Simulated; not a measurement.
# F-SiSi-F chair monolayer in a perpendicular field

Wanted: the out-of-plane response of the F-SiSi-F chair monolayer. A positive field points along +c.

Program: an electronic-structure code. Level of theory: plane-wave DFT, PBE-D3(BJ), built-in PAW. Results are calculated unless marked as measured.

**1. The structure**

The cell holds 4 atoms: 2 F and 2 Si. Cell: a = 3.663 Å, b = 3.663 Å, c = 39.200 Å, α = 90.0°, β = 90.0°, γ = 120.0°. Vacuum lies along c.

**2. Relaxation**

The starting cell is a guess, so the in-plane lattice and the atoms are relaxed first, with the slab cut off from its images along the normal.

Input file input.yaml:

```yaml
crystal:
  lattice:
    - [3.663, 0.0, 0.0]
    - [-1.8315, 3.1722510541, 0.0]
    - [0.0, 0.0, 39.2000000002]
  atoms:
    - { symbol: F, position: [0.6666666667, 0.3333333333, 0.4477040816] }
    - { symbol: Si, position: [0.6666666667, 0.3333333333, 0.4905612245] }
    - { symbol: Si, position: [0.3333333333, 0.6666666667, 0.5094387755] }
    - { symbol: F, position: [0.3333333333, 0.6666666667, 0.5522959184] }
  periodic: [true, true, false]
kpoints:
  mp_grid: { grid: [12, 12, 1] }
hamiltonian:
  xc: pbe
  dispersion: d3bj
scf:
  occupations: { method: fermi_dirac, width: 0.05 }
  convergence: { dr2_threshold: 1.0e-09 }
relax:
  f_tol: 0.004
  max_steps: 90
  cell: {}
output:
  write_potential: true
  write_density: true
  volumetric_format: npy
```

On the command line:

```sh
> dft run input.yaml --threads 2 --pin off --max-ram 3072MiB --backend cpu --events-out ev --progress --plain --runs-dir out
```

Numbers of over 12 decimals in the logs are rounded to 6 here.

Output:

```text
Warning: relax.cell: scf.convergence.dr2_threshold = 1e-9 eV is looser than the 2.01197122807e-10 eV advised for a relaxation that steers and ends on the stress (1e-10 eV for each atom of the cell: 4, times the square of relax.cell.stress_2d_tol = 0.05 N/m over 14.1 Å (the atoms' height at the walk's start and 5 Å past either face), 3.546e-2 GPa, over a crystal's default 0.05). What an SCF threshold leaves in a stress goes as its square root, and in the free energy as the threshold itself, and one threshold admits the most on a small cell: [figures from the program's tests cut] Set scf.convergence.dr2_threshold to 2.01197122807e-10 eV or tighter. [rest of the remark cut]
Engine: dft, x86_64-unknown-linux-gnu
Pseudopotentials: kind: paw
Pseudopotential: F, paw, valence charge 7, recommended cutoff 420 eV (normal), F.paw
Pseudopotential: Si, paw, valence charge 4, recommended cutoff 420 eV (normal), Si.paw
Functional definition: PBE
  parameter kappa = 0.804
  parameter beta = 0.066725
  exchange = pbe_x(kappa = kappa, mu = beta*pi^2/3)
  correlation = pbe_c(beta = beta)
Crystal: 4 atoms, lattice volume = 455.502 Å³
Basis set: ecut = 420 eV, 8819 PW (Γ), exchange–correlation on 50×50×540 points (8 copies of the dense FFT grid, shifted against one another)
Bands: 15, of which v1, the nominal top of the filled ones, is band 11 counted from 1 (10 counted from 0)
Symmetry: 12 space group operations
Space group: P-3m1 (ITA 164), of the structure as read, at distance tolerance 7.7e-5 Å
k-points: 19 of 144
Non-local potential: F, projectors of the file, l = 0: 2, l = 1: 2, l = 2: 1
Non-local potential: Si, projectors of the file, l = 0: 2, l = 1: 2, l = 2: 2
PAW form: soft (Blöchl's): semilocal exchange-correlation on the pseudo side does not see the compensation charge
PAW one-centre angular grid: F, 110 points (default); XC on 64 Gauss nodes
PAW one-centre angular grid: Si, 110 points (default); XC on 64 Gauss nodes
Initial density: superposition of atomic densities (neutral atoms: chi_scale 0, normalization atom), corrected by the library's trained network
Initial wavefunctions: pseudopotential atomic-orbital guess
Functional: x = pbe(κ = 0.804, μ = 0.219515), c = pbe(β = 0.066725)
SCF iter   1: F=—  HF=-2889.549947 eV  |F-HF|=—  |Δ(HF+E_count)|=         —  Δρ=1.96e-3  dr2=2.01e-2  ethr=1.77e-3  ⟨swp⟩=12.9  Hψ=2839  notcnv=0
preconditioner: auto → LDOS  [insulator: Δε(μ)=0.185 eV  Ē_g=9.769 eV  σ=0.050 eV  W_gap=0.71  n_scr=20 (ndim 8)  ℏωp=7.4 eV  f_vac=0.829  D(μ)=0.10/eV (n_scr^D=2)  ε∞_Penn≈1.6  β→1.0]
SCF iter   2: F=—  HF=-2889.546904 eV  |F-HF|=—  |Δ(HF+E_count)|=   3.04e-3  Δρ=7.39e-4  dr2=2.10e-3  ethr=9.14e-5  ⟨swp⟩=4.2  Hψ=841  notcnv=0
SCF iter   3: F=—  HF=-2889.546236 eV  |F-HF|=—  |Δ(HF+E_count)|=   6.68e-4  Δρ=4.89e-4  dr2=6.13e-4  ethr=9.56e-6  ⟨swp⟩=2.6  Hψ=636  notcnv=0
SCF iter   4: F=—  HF=-2889.546092 eV  |F-HF|=—  |Δ(HF+E_count)|=   1.44e-4  Δρ=1.29e-4  dr2=6.99e-5  ethr=2.79e-6  ⟨swp⟩=2.7  Hψ=576  notcnv=0
SCF iter   5: F=—  HF=-2889.545762 eV  |F-HF|=—  |Δ(HF+E_count)|=   3.30e-4  Δρ=2.31e-5  dr2=2.24e-6  ethr=3.18e-7  ⟨swp⟩=2.9  Hψ=549  notcnv=0
SCF iter   6: F=—  HF=-2889.545779 eV  |F-HF|=—  |Δ(HF+E_count)|=   1.73e-5  Δρ=4.21e-6  dr2=5.44e-8  ethr=1.02e-8  ⟨swp⟩=2.9  Hψ=601  notcnv=0
SCF iter   7: F=—  HF=-2889.545779 eV  |F-HF|=—  |Δ(HF+E_count)|=   1.06e-7  Δρ=5.29e-7  dr2=1.72e-9  ethr=2.47e-10  ⟨swp⟩=3.3  Hψ=647  notcnv=0
SCF iter   8: F=-2889.545779 eV  HF=-2889.545779 eV  |F-HF|=7.23e-11  |Δ(HF+E_count)|=   3.38e-9  Δρ=6.73e-8  dr2=1.04e-11  ethr=4.55e-12  ⟨swp⟩=11.3  Hψ=2265  notcnv=0
SCF 1 converged in 8 iterations: F = -2889.545779 eV  dr2 = 1.04e-11
  greatest PAW one-centre occupation: 0.932 electrons in one spin orbital (limit 2), on the F atom at site 3 (counted from 0), in its partial waves of l = 0
relax step   1: F+E_penalty+E_count = -2889.54577899 eV  Δ(F+E_penalty+E_count) = +0.000e0 eV  max|allowed force component| = 2.158e0 eV/Å  Δτ_max = 0.0000 Å  P = +7.022 N/m  Ω = 455.502 Å³  fix = [c, alpha, beta]  reactions: c +0.000 N/m  (8 SCF iters, accepted)
Crystal: 4 atoms, lattice volume = 487.973 Å³
Basis set: ecut = 420 eV, 9563 PW (Γ), exchange–correlation on 50×50×540 points (8 copies of the dense FFT grid, shifted against one another)
Initial density: handed on by an earlier stage of this run
Initial wavefunctions: those handed on with the density
iter 1 solved again at ethr=1.10e-4 eV; its pass at ethr=3.10e-3 eV (dr2=2.41e-2 eV) is discarded
SCF iter   1: F=—  HF=-2889.828838 eV  |F-HF|=—  |Δ(HF+E_count)|=         —  Δρ=3.42e-3  dr2=2.49e-2  ethr=1.10e-4  ⟨swp⟩=2.8  Hψ=2610  notcnv=0
preconditioner: auto → Resta (q_TF=auto, 1.628 Å⁻¹)  ε∞=1.5  [insulator: Δε(μ)=0.415 eV  Ē_g=9.812 eV  σ=0.050 eV  W_gap=0.97  n_scr=20 (ndim 8)  ℏωp=7.1 eV  f_vac=0.834  D(μ)=0.01/eV (n_scr^D=0)  ε∞_Penn≈1.5  vacuum switching on, ρ_ref=7.0e-3 e/Å³]
SCF iter   2: F=—  HF=-2889.824442 eV  |F-HF|=—  |Δ(HF+E_count)|=   4.40e-3  Δρ=1.42e-3  dr2=5.18e-3  ethr=1.10e-4  ⟨swp⟩=3.2  Hψ=558  notcnv=0
SCF iter   3: F=—  HF=-2889.824980 eV  |F-HF|=—  |Δ(HF+E_count)|=   5.39e-4  Δρ=9.52e-4  dr2=2.58e-3  ethr=2.35e-5  ⟨swp⟩=2.8  Hψ=580  notcnv=0
SCF iter   4: F=—  HF=-2889.824404 eV  |F-HF|=—  |Δ(HF+E_count)|=   5.77e-4  Δρ=1.26e-4  dr2=4.98e-5  ethr=1.17e-5  ⟨swp⟩=2.9  Hψ=572  notcnv=0
SCF iter   5: F=—  HF=-2889.823998 eV  |F-HF|=—  |Δ(HF+E_count)|=   4.05e-4  Δρ=2.67e-5  dr2=1.86e-6  ethr=2.26e-7  ⟨swp⟩=3.1  Hψ=619  notcnv=0
SCF iter   6: F=—  HF=-2889.824015 eV  |F-HF|=—  |Δ(HF+E_count)|=   1.68e-5  Δρ=7.18e-6  dr2=1.17e-7  ethr=8.46e-9  ⟨swp⟩=3.1  Hψ=597  notcnv=0
SCF iter   7: F=—  HF=-2889.824015 eV  |F-HF|=—  |Δ(HF+E_count)|=  2.84e-10  Δρ=2.43e-6  dr2=1.12e-8  ethr=5.33e-10  ⟨swp⟩=2.8  Hψ=575  notcnv=0
SCF iter   8: F=-2889.824015 eV  HF=-2889.824015 eV  |F-HF|=3.37e-11  |Δ(HF+E_count)|=   1.89e-9  Δρ=1.80e-7  dr2=7.58e-11  ethr=4.55e-12  ⟨swp⟩=9.3  Hψ=2438  notcnv=0
SCF 2 converged in 8 iterations: F = -2889.824015 eV  dr2 = 7.58e-11
relax step   2: F+E_penalty+E_count = -2889.82401497 eV  Δ(F+E_penalty+E_count) = -2.782e-1 eV  max|allowed force component| = 1.229e0 eV/Å  Δτ_max = 0.0343 Å  P = +2.914 N/m  Ω = 487.973 Å³  energy of the carried Pulay correction = -1.193e-2 eV  fix = [c, alpha, beta]  reactions: c +0.000 N/m  (8 SCF iters, accepted)
Crystal: 4 atoms, lattice volume = 512.669 Å³
Basis set: ecut = 420 eV, 10151 PW (Γ), exchange–correlation on 50×50×540 points (8 copies of the dense FFT grid, shifted against one another)
[...]
greatest PAW one-centre occupation: 0.933 electrons in one spin orbital (limit 2), on the F atom at site 3 (counted from 0), in its partial waves of l = 0
relax step   3: F+E_penalty+E_count = -2889.90287488 eV  Δ(F+E_penalty+E_count) = -7.886e-2 eV  max|allowed force component| = 2.117e-1 eV/Å  Δτ_max = 0.0308 Å  P = +0.216 N/m  Ω = 512.669 Å³  energy of the carried Pulay correction = -2.048e-2 eV  fix = [c, alpha, beta]  reactions: c +0.000 N/m  (8 SCF iters, accepted)
[... from here on, the SCF cycles and remarks between the steps are left out ...]
relax step   4: F+E_penalty+E_count = -2889.90226901 eV  Δ(F+E_penalty+E_count) = +6.059e-4 eV  max|allowed force component| = 1.288e-1 eV/Å  Δτ_max = 0.0177 Å  P = -0.069 N/m  Ω = 512.665 Å³  energy of the carried Pulay correction = -2.048e-2 eV  fix = [c, alpha, beta]  (7 SCF iters, rejected (line search))
relax step   5: F+E_penalty+E_count = -2889.90391980 eV  Δ(F+E_penalty+E_count) = -1.045e-3 eV  max|allowed force component| = 1.207e-2 eV/Å  Δτ_max = 0.0070 Å  P = +0.001 N/m  Ω = 513.703 Å³  energy of the carried Pulay correction = -2.082e-2 eV  fix = [c, alpha, beta]  reactions: c +0.000 N/m  (7 SCF iters, accepted)
relax step   6: F+E_penalty+E_count = -2889.90392581 eV  Δ(F+E_penalty+E_count) = -6.019e-6 eV  max|allowed force component| = 1.626e-3 eV/Å  Δτ_max = 0.0005 Å  P = -0.001 N/m  Ω = 513.699 Å³  energy of the carried Pulay correction = -2.082e-2 eV  fix = [c, alpha, beta]  reactions: c -0.000 N/m  (5 SCF iters, accepted)
relax step   7: F+E_penalty+E_count = -2889.95700340 eV  Δ(F+E_penalty+E_count) = -5.308e-2 eV  max|allowed force component| = 5.982e-3 eV/Å  Δτ_max = 0.0000 Å  P = +0.827 N/m  Ω = 513.699 Å³  fix = [c, alpha, beta]  reactions: c +0.000 N/m  stress off target by 8.27e-1 N/m on what of the cell is left free  SCF on the basis re-selected at this cell (its energy is not comparable with the rows above)  (6 SCF iters)
relax step   8: F+E_penalty+E_count = -2889.96128994 eV  Δ(F+E_penalty+E_count) = -4.287e-3 eV  max|allowed force component| = 1.443e-3 eV/Å  Δτ_max = 0.0062 Å  P = +0.208 N/m  Ω = 522.870 Å³  energy of the carried Pulay correction = -3.227e-3 eV  fix = [c, alpha, beta]  reactions: c +0.000 N/m  (9 SCF iters, accepted)
relax step   9: F+E_penalty+E_count = -2889.95989040 eV  Δ(F+E_penalty+E_count) = +1.400e-3 eV  max|allowed force component| = 1.596e-3 eV/Å  Δτ_max = 0.0032 Å  P = -0.087 N/m  Ω = 527.519 Å³  energy of the carried Pulay correction = -5.071e-3 eV  fix = [c, alpha, beta]  reactions: c -0.000 N/m  (7 SCF iters, accepted)
relax step  10: F+E_penalty+E_count = -2889.96054921 eV  Δ(F+E_penalty+E_count) = -6.588e-4 eV  max|allowed force component| = 1.722e-4 eV/Å  Δτ_max = 0.0009 Å  P = -0.001 N/m  Ω = 526.141 Å³  energy of the carried Pulay correction = -4.509e-3 eV  fix = [c, alpha, beta]  reactions: c -0.000 N/m  (6 SCF iters, accepted)
iter 1 solved again at ethr=3.52e-7 eV; its pass at ethr=3.10e-3 eV (dr2=7.75e-5 eV) is discarded
SCF iter   1: F=—  HF=-2889.965503 eV  |F-HF|=—  |Δ(HF+E_count)|=         —  Δρ=9.03e-5  dr2=6.54e-6  ethr=3.52e-7  ⟨swp⟩=4.8  Hψ=3809  notcnv=0
preconditioner: auto → Resta (q_TF=auto, 1.607 Å⁻¹)  ε∞=1.5  [insulator: Δε(μ)=0.647 eV  Ē_g=9.776 eV  σ=0.050 eV  W_gap=1.00  n_scr=20 (ndim 8)  ℏωp=6.9 eV  f_vac=0.836  D(μ)=0.00/eV (n_scr^D=0)  ε∞_Penn≈1.5  vacuum switching on, ρ_ref=6.9e-3 e/Å³]
SCF iter   2: F=—  HF=-2889.965265 eV  |F-HF|=—  |Δ(HF+E_count)|=   2.37e-4  Δρ=3.97e-5  dr2=2.99e-6  ethr=2.97e-8  ⟨swp⟩=2.4  Hψ=513  notcnv=0
SCF iter   3: F=—  HF=-2889.965357 eV  |F-HF|=—  |Δ(HF+E_count)|=   9.22e-5  Δρ=2.26e-5  dr2=4.42e-7  ethr=1.36e-8  ⟨swp⟩=3.1  Hψ=589  notcnv=0
SCF iter   4: F=—  HF=-2889.965430 eV  |F-HF|=—  |Δ(HF+E_count)|=   7.29e-5  Δρ=1.30e-6  dr2=9.00e-9  ethr=2.01e-9  ⟨swp⟩=2.4  Hψ=524  notcnv=0
SCF iter   5: F=-2889.965431 eV  HF=-2889.965431 eV  |F-HF|=2.15e-7  |Δ(HF+E_count)|=   7.88e-7  Δρ=4.50e-7  dr2=3.49e-10  ethr=4.55e-12  ⟨swp⟩=14.3  Hψ=2899  notcnv=0
SCF 11 converged in 5 iterations: F = -2889.965431 eV  dr2 = 3.49e-10
relax step  11: F+E_penalty+E_count = -2889.96543121 eV  Δ(F+E_penalty+E_count) = -4.882e-3 eV  max|allowed force component| = 9.588e-4 eV/Å  Δτ_max = 0.0000 Å  P = +0.035 N/m  Ω = 526.141 Å³  fix = [c, alpha, beta]  reactions: c +0.000 N/m  stress off target by 3.47e-2 N/m on what of the cell is left free  SCF on the basis re-selected at this cell (its energy is not comparable with the rows above)  (5 SCF iters)
basis re-selected at this cell: Δ(F+E_penalty+E_count) = -4.882e-3 eV, ΔP = +0.036 N/m vs the last step (what re-selecting the basis moved, of the pressure what is left beyond the Pulay correction that the steps carried, after the strain that the cell walked since its last selection, with what the two solves' SCF thresholds leave and, on support functions, any second-order correction that the steps lacked; it is no m [...]
WARN: The output density's exchange-correlation potential varies sharply where the density is thin. Do not read a vacuum level from v_tot or v_xc, or from such a field of the output density. On a cell that repeats whose density bears no net charge and no dipole along the vacuum's axis use v_es (v_loc + v_h of the components); under efield.dipole_correction with no amplitude use v_es + v_field, which holds any externa [...]
SCF converged after 5 iterations
Free energy (F): -2889.965431 eV
Harris-Foulkes:  -2889.965431 eV  (|F-HF|=2.15e-7)
Internal energy: -2889.965404 eV  (E = F + TS)
E sigma→0 (E₀):  -2889.965418 eV
Entropy (-TS):   -0.000027 eV (-0.007 meV/atom)
Fermi energy:    -6.077637 eV
--- Per-component energies (eV) ---
  E_band       = -335.535367
  E_kinetic    = 495.255875
  E_local      = -27435.969839  (includes V_loc(G=0)·N_el)
  E_nonlocal   = 197.279117
  E_hartree    = 13420.924016
  E_xc         = -269.273334
  E_vxc        = -297.018777  (∫ρ·V_xc dr)
  E_paw        = -1426.426690  (= ΣΔE_a)
  E_vpaw       = -136.933824  (= ΣTr[D̂ρ^β])
  E_aug_tail   = 0.004128  (compensation charges beyond the density's cutoff)
  E_ewald      = 12128.612876
  E_disp       = -0.371553  (pairwise vdW)
  E_smearing   = -0.000027  (= −TS)
  E_closure    = 0.000000  (closes the sum)
  Σ components = -2889.965431   (vs F -2889.965431, Δ=0.00e0)
--- Forces (eV/Å), atoms counted from 1 ---
  atom   1  F     -0.00000000     0.00000000    -0.00095882
  atom   2  Si     0.00000000     0.00000000     0.00091592
  atom   3  Si     0.00000000    -0.00000000    -0.00091592
  atom   4  F      0.00000000    -0.00000000     0.00095882
  max |Σ_I F_I| component: 3.70e-17 eV/Å
--- 2D stress c σ (N/m, compression-positive) ---
        0.034680       0.000000      -0.000000
       -0.000000       0.034680      -0.000000
       -0.000000      -0.000000       0.000000
  P = ½ c Tr σ = 0.0347 N/m
--- Band table (eV; the first three rows and the last of 19) ---
  k-point 0: bands = [... 7 lower, -11.4587, -11.4587, -6.4236, -6.4236, -5.7765, -2.7047, -2.7047, -2.6349]
  k-point 1: bands = [... 7 lower, -11.4611, -11.4475, -7.0061, -6.5479, -5.4975, -2.8528, -2.4213, -2.1877]
  k-point 2: bands = [... 7 lower, -11.4690, -11.4168, -7.9671, -6.8280, -5.1465, -3.1917, -1.6704, -1.1354]
  k-point 18: bands = [... 7 lower, -11.6689, -10.6961, -10.6961, -8.9509, -2.0242, -2.0242, -0.2590, -0.1755]
  the weakly bound empty levels are not read free of the cell's end (no_gap_told)
--- Relaxed structure (9 steps of the walk, 8 accepted, 2 SCFs on fresh bases) ---
  F+E_penalty+E_count = -2889.96543121 eV   max|allowed force component| = 9.588e-4 eV/Å   (the final SCF, on the basis selected at the relaxed cell)
  cell:  # Å, volume = 526.1411 Å³
    - [3.936795, 0.0, 0]
    - [-1.968397, 3.409364, 0]
    - [0, 0, 39.2000000002]
  atoms:
    - { symbol: F, position: [0.666667, 0.333333, 0.449468] }
    - { symbol: Si, position: [0.666667, 0.333333, 0.490961] }
    - { symbol: Si, position: [0.333333, 0.666667, 0.509039] }
    - { symbol: F, position: [0.333333, 0.666667, 0.550532] }
```

Run time: 47 s. Hardware: 2 threads of Intel Xeon Platinum 8375C at 2.90GHz (Ice Lake), shared host; peak memory 0.74 GiB; 90 s of CPU time.

Relaxation path:

| step | energy less that of the first step (eV) | largest force component (eV/Å) | volume (Å³) |
| --- | --- | --- | --- |
| 1 | 0.0000 | 2.1584 | 455.50 |
| 2 | -0.2782 | 1.2294 | 487.97 |
| 3 | -0.3571 | 0.2117 | 512.67 |
| 4 | -0.3565 | 0.1288 | 512.67 |
| 5 | -0.3581 | 0.0121 | 513.70 |
| 6 | -0.3581 | 0.0016 | 513.70 |
| 7* | -0.4112 | 0.0060 | 513.70 |
| 8 | -0.4155 | 0.0014 | 522.87 |
| 9 | -0.4141 | 0.0016 | 527.52 |
| 10 | -0.4148 | 0.0002 | 526.14 |
| 11* | -0.4197 | 0.0010 | 526.14 |

Relaxation steps marked * repeat the geometry before them on a plane-wave basis chosen anew for their cell, so energy and pressure can jump there. Relaxation step 4 was tried and not accepted.

The run keeps the 12 symmetry operations that it works with, so distortions that break them were not tested.

| cell as run | before | after | change |
| --- | --- | --- | --- |
| a (Å) | 3.663 | 3.937 | +7.5 % |
| b (Å) | 3.663 | 3.937 | +7.5 % |

The atoms that moved most (Å, along periodic axes as changes of fractional coordinates times the final cell, across vacuum about the mean position):

| atom | dx | dy | dz | length |
| --- | --- | --- | --- | --- |
| F4 | 0.000 | 0.000 | -0.069 | 0.069 |
| F1 | 0.000 | 0.000 | 0.069 | 0.069 |
| Si2 | 0.000 | 0.000 | 0.016 | 0.016 |
| Si3 | 0.000 | 0.000 | -0.016 | 0.016 |

The relaxed structure:

```xyz
4
Lattice="3.9368 0.0000 0.0000 -1.9684 3.4094 0.0000 0.0000 0.0000 39.2000" Properties=species:S:1:pos:R:3
F     1.9684    1.1365   17.6192
Si    1.9684    1.1365   19.2457
Si    0.0000    2.2729   19.9543
F     0.0000    2.2729   21.5808
```

The lattice constant a goes from 3.663 to 3.937 Å.

[end of part 1 of 2]

[Logs are printed without paths, hosts, clocks, repeated set-up lines and the standing remarks that a program may print on its own settings, such as how far it seeks lower states.]

[Hosts, paths, dates, database ids (printed as entryN), source tags and the programs' standing remarks are cut or masked in the printed files.]

[Maps of the electrostatic potential energy from the program leave out the sawtooth potential of an applied field or a dipole correction, so their vacuum need not be flat; planar profiles and work functions include it.]
